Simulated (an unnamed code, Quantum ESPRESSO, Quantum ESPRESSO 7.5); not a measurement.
**Band offsets of the CuI/GaSb(110) superlattice, 5 + 5 layers, a = 6.027 Å**

How do the band edges meet in the CuI/GaSb(110) superlattice, 5 + 5 layers, a = 6.027 Å?

Main program and level: Quantum ESPRESSO 7.5; plane-wave DFT, LDA, GBRV ultrasoft pseudopotentials (cross-check by the unnamed code with PAW datasets).

### Step 1. The structure

The cell holds 20 atoms: 5 Cu, 5 I, 5 Ga and 5 Sb. Cell: a = 6.027 Å, b = 4.262 Å, c = 21.309 Å, α = 90.0°, β = 90.0°, γ = 90.0°. Regions: CuI, 10 atoms (5 Cu and 5 I); GaSb, 10 atoms (5 Ga and 5 Sb). The structure's axis is c.

### Step 2. The superlattice in the unnamed code, atoms held

The atoms stay on the ideal cubic sites, so that each half of the superlattice is the very crystal whose bulk edges are computed below.

File input.yaml:

```yaml
crystal:
  lattice:
    - [6.027, 0.0, 0.0]
    - [0.0, 4.2617325702, 0.0]
    - [0.0, 0.0, 21.3086628511]
  atoms:
    - { symbol: Cu, position: [0.0, 0.0, 0.0] }
    - { symbol: I, position: [0.25, 0.5, 0.0] }
    - { symbol: Cu, position: [0.5, 0.5, 0.1] }
    - { symbol: I, position: [0.75, 0.0, 0.1] }
    - { symbol: Cu, position: [0.0, 0.0, 0.2] }
    - { symbol: I, position: [0.25, 0.5, 0.2] }
    - { symbol: Cu, position: [0.5, 0.5, 0.3] }
    - { symbol: I, position: [0.75, 0.0, 0.3] }
    - { symbol: Cu, position: [0.0, 0.0, 0.4] }
    - { symbol: I, position: [0.25, 0.5, 0.4] }
    - { symbol: Ga, position: [0.5, 0.5, 0.5] }
    - { symbol: Sb, position: [0.75, 0.0, 0.5] }
    - { symbol: Ga, position: [0.0, 0.0, 0.6] }
    - { symbol: Sb, position: [0.25, 0.5, 0.6] }
    - { symbol: Ga, position: [0.5, 0.5, 0.7] }
    - { symbol: Sb, position: [0.75, 0.0, 0.7] }
    - { symbol: Ga, position: [0.0, 0.0, 0.8] }
    - { symbol: Sb, position: [0.25, 0.5, 0.8] }
    - { symbol: Ga, position: [0.5, 0.5, 0.9] }
    - { symbol: Sb, position: [0.75, 0.0, 0.9] }
kpoints:
  mp_grid: { grid: [6, 8, 1] }
hamiltonian:
  xc: lda
scf:
  occupations: { method: fermi_dirac, width: 0.02 }
  convergence: { dr2_threshold: 1.0e-08 }
output:
  eigenvalues: true
  write_potential: true
  write_density: true
  volumetric_format: npy
checkpoint:
  write: relax.run
  compress: false
  write_wavefunctions: false
```

Command:

```
$ dft run input.yaml --threads 4 --pin off --max-ram 16384MiB --backend cpu --events-out ev --progress --plain --runs-dir out
```

Numbers of over 12 decimals in the logs are rounded to 6 here.

Log:

```text
Engine: dft, aarch64-unknown-linux-gnu
Pseudopotentials: kind: paw
Pseudopotential: Cu, paw, valence charge 19, recommended cutoff 420 eV (normal), Cu.paw
Pseudopotential: I, paw, valence charge 17, recommended cutoff 420 eV (normal), I.paw
Pseudopotential: Ga, paw, valence charge 13, recommended cutoff 420 eV (normal), Ga.paw
Pseudopotential: Sb, paw, valence charge 15, recommended cutoff 420 eV (normal), Sb.paw
Functional definition: SPW92
  exchange = slater_x
  correlation = pw_c
Crystal: 20 atoms, lattice volume = 547.323 Å³
Basis set: ecut = 420 eV, 10701 PW (Γ)
Bands: 192, of which v1, the nominal top of the filled ones, is band 160 counted from 1 (159 counted from 0)
Symmetry: 4 space group operations
Space group: Pmm2 (ITA 25), of the structure as read, at distance tolerance 8.2e-5 Å
k-points: 20 of 48 (time reversal used)
Non-local potential: Cu, projectors of the file, l = 0: 3, l = 1: 2, l = 2: 3, l = 3: 1
Non-local potential: I, projectors of the file, l = 0: 2, l = 1: 2, l = 2: 2, l = 3: 2
Non-local potential: Ga, projectors of the file, l = 0: 2, l = 1: 2, l = 2: 3, l = 3: 1
Non-local potential: Sb, projectors of the file, l = 0: 2, l = 1: 2, l = 2: 2, l = 3: 2
PAW form: soft (Blöchl's): semilocal exchange-correlation on the pseudo side does not see the compensation charge
PAW frozen core: Cu, regenerated for the run's functional, and the local potential with it (the file was generated under x = pbe(κ = 0.804, μ = 0.219515), c = pbe(β = 0.066725))
PAW frozen core: I, regenerated for the run's functional, and the local potential with it (the file was generated under x = pbe(κ = 0.804, μ = 0.219515), c = pbe(β = 0.066725))
PAW frozen core: Ga, regenerated for the run's functional, and the local potential with it (the file was generated under x = pbe(κ = 0.804, μ = 0.219515), c = pbe(β = 0.066725))
PAW frozen core: Sb, regenerated for the run's functional, and the local potential with it (the file was generated under x = pbe(κ = 0.804, μ = 0.219515), c = pbe(β = 0.066725))
PAW one-centre angular grid: Cu, 590 points (default); XC on 64 Gauss nodes
PAW one-centre angular grid: I, 590 points (default); XC on 64 Gauss nodes
PAW one-centre angular grid: Ga, 590 points (default); XC on 64 Gauss nodes
PAW one-centre angular grid: Sb, 590 points (default); XC on 64 Gauss nodes
Initial density: superposition of atomic densities (neutral atoms: chi_scale 0, normalization atom), corrected by the library's trained network
Initial wavefunctions: pseudopotential atomic-orbital guess
Functional: x = slater, c = lda
SCF iter   1: F=—  HF=-119773.156490 eV  |F-HF|=—  |Δ(HF+E_count)|=         —  Δρ=9.02e-3  dr2=2.00e-1  ethr=1.77e-3  ⟨swp⟩=6.8  Hψ=15134  notcnv=0  defer=80
preconditioner: auto → Resta (q_TF=auto, 2.495 Å⁻¹)  ε∞=4.6  [insulator: Δε(μ)=0.252 eV  Ē_g=11.252 eV  σ=0.020 eV  W_gap=1.00  n_scr=134 (ndim 8)  ℏωp=21.3 eV  f_vac=0.124  D(μ)=0.01/eV (n_scr^D=0)  ε∞_Penn≈4.6]
SCF iter   2: F=—  HF=-119773.143272 eV  |F-HF|=—  |Δ(HF+E_count)|=   1.32e-2  Δρ=6.14e-3  dr2=1.43e-1  ethr=6.25e-5  ⟨swp⟩=2.1  Hψ=7742  notcnv=0  defer=521
SCF iter   3: F=—  HF=-119773.106529 eV  |F-HF|=—  |Δ(HF+E_count)|=   3.67e-2  Δρ=2.72e-3  dr2=1.77e-2  ethr=4.47e-5  ⟨swp⟩=2.4  Hψ=6971  notcnv=0  defer=521
SCF iter   4: F=—  HF=-119773.103742 eV  |F-HF|=—  |Δ(HF+E_count)|=   2.79e-3  Δρ=8.35e-4  dr2=2.36e-3  ethr=5.53e-6  ⟨swp⟩=2.1  Hψ=4553  notcnv=0  defer=521
SCF iter   5: F=—  HF=-119773.103625 eV  |F-HF|=—  |Δ(HF+E_count)|=   1.17e-4  Δρ=5.15e-4  dr2=1.01e-3  ethr=7.37e-7  ⟨swp⟩=2.0  Hψ=6526  notcnv=0  defer=521
SCF iter   6: F=—  HF=-119773.103472 eV  |F-HF|=—  |Δ(HF+E_count)|=   1.53e-4  Δρ=1.14e-4  dr2=9.63e-5  ethr=3.16e-7  ⟨swp⟩=2.0  Hψ=6143  notcnv=0  defer=521
SCF iter   7: F=—  HF=-119773.103494 eV  |F-HF|=—  |Δ(HF+E_count)|=   2.23e-5  Δρ=5.74e-5  dr2=2.45e-5  ethr=3.01e-8  ⟨swp⟩=2.0  Hψ=4321  notcnv=0  defer=521
SCF iter   8: F=—  HF=-119773.103488 eV  |F-HF|=—  |Δ(HF+E_count)|=   6.35e-6  Δρ=4.61e-5  dr2=8.86e-6  ethr=7.64e-9  ⟨swp⟩=2.0  Hψ=5453  notcnv=0  defer=521
SCF iter   9: F=—  HF=-119773.103487 eV  |F-HF|=—  |Δ(HF+E_count)|=   7.45e-7  Δρ=2.50e-5  dr2=2.40e-6  ethr=2.77e-9  ⟨swp⟩=2.0  Hψ=6545  notcnv=0  defer=521
SCF iter  10: F=—  HF=-119773.103487 eV  |F-HF|=—  |Δ(HF+E_count)|=   4.18e-7  Δρ=6.17e-6  dr2=2.55e-7  ethr=7.49e-10  ⟨swp⟩=2.0  Hψ=6581  notcnv=0  defer=521
SCF iter  11: F=—  HF=-119773.103487 eV  |F-HF|=—  |Δ(HF+E_count)|=   4.68e-8  Δρ=2.91e-6  dr2=6.39e-8  ethr=7.97e-11  ⟨swp⟩=2.0  Hψ=4970  notcnv=0  defer=521
SCF iter  12: F=—  HF=-119773.103487 eV  |F-HF|=—  |Δ(HF+E_count)|=   9.88e-9  Δρ=2.98e-6  dr2=3.18e-8  ethr=2.00e-11  ⟨swp⟩=2.0  Hψ=6519  notcnv=0  defer=521
SCF iter  13: F=-119773.103487 eV  HF=-119773.103487 eV  |F-HF|=1.64e-9  |Δ(HF+E_count)|=   5.84e-9  Δρ=9.50e-7  dr2=3.48e-9  ethr=3.13e-12  ⟨swp⟩=9.3  Hψ=18596  notcnv=0
SCF 1 converged in 13 iterations: F = -119773.103487 eV  dr2 = 3.48e-9
  greatest PAW one-centre occupation: 1.000 electrons in one spin orbital (limit 2), on the Cu atom at site 4 (counted from 0), in its partial waves of l = 0
SCF converged after 13 iterations
Free energy (F): -119773.103487 eV
Harris-Foulkes:  -119773.103487 eV  (|F-HF|=1.64e-9)
Internal energy: -119773.103470 eV  (E = F + TS)
E sigma→0 (E₀):  -119773.103479 eV
Entropy (-TS):   -0.000017 eV (-0.001 meV/atom)
Fermi energy:    8.412370 eV
--- Per-component energies (eV) ---
  E_band       = -5651.040711
  E_kinetic    = 4084.753453
  E_local      = -62470.507987  (includes V_loc(G=0)·N_el)
  E_nonlocal   = 5570.388047
  E_hartree    = 29083.117235
  E_xc         = -2107.925026
  E_vxc        = -1991.161006  (∫ρ·V_xc dr)
  E_paw        = -63020.694316  (= ΣΔE_a)
  E_vpaw       = -9010.735862  (= ΣTr[D̂ρ^β])
  E_aug_tail   = 0.000518  (compensation charges beyond the density's cutoff)
  E_ewald      = -30929.826287
  E_core_change = 17.590893  (= ΣΔE_core)
  E_smearing   = -0.000017  (= −TS)
  E_closure    = 0.000000  (closes the sum)
  Σ components = -119773.103487   (vs F -119773.103487, Δ=0.00e0)
--- Band table (eV; the first three rows and the last of 20) ---
  k-point 0: bands = [... 156 lower, 7.9743, 7.9941, 8.1221, 8.2797, 8.5451, 9.4138, 9.7458, 9.7638, ... 28 higher]
  k-point 1: bands = [... 156 lower, 7.2559, 7.3433, 7.8506, 8.1177, 9.1281, 9.9034, 10.1532, 10.2212, ... 28 higher]
  k-point 2: bands = [... 156 lower, 6.8278, 6.8504, 7.2966, 7.9656, 9.3657, 9.6562, 9.9577, 10.2962, ... 28 higher]
  k-point 19: bands = [... 156 lower, 6.8744, 6.8980, 7.2741, 7.5631, 8.6760, 9.4391, 9.9867, 10.4391, ... 28 higher]
```

Elapsed: 2.3 min, on 4 threads of Arm Neoverse V1, shared host; peak memory 3.1 GiB.

Read from the output:

* free energy: -119773.1035 eV
* Fermi energy: 8.412 eV
* gap by band count: 0.2654 eV
* symmetry operations: 4

(Part 1 of 8 ends here.)

[Logs are printed without paths, hosts, clocks, repeated set-up lines and the standing remarks that a program may print on its own settings, such as how far it seeks lower states.]

[Hosts, paths, dates, database ids (printed as entryN), source tags and the programs' standing remarks are cut or masked in the printed files.]

[Maps of the electrostatic potential energy from the unnamed code leave out the sawtooth potential of an applied field or a dipole correction, so their vacuum need not be flat; planar profiles and work functions include it.]
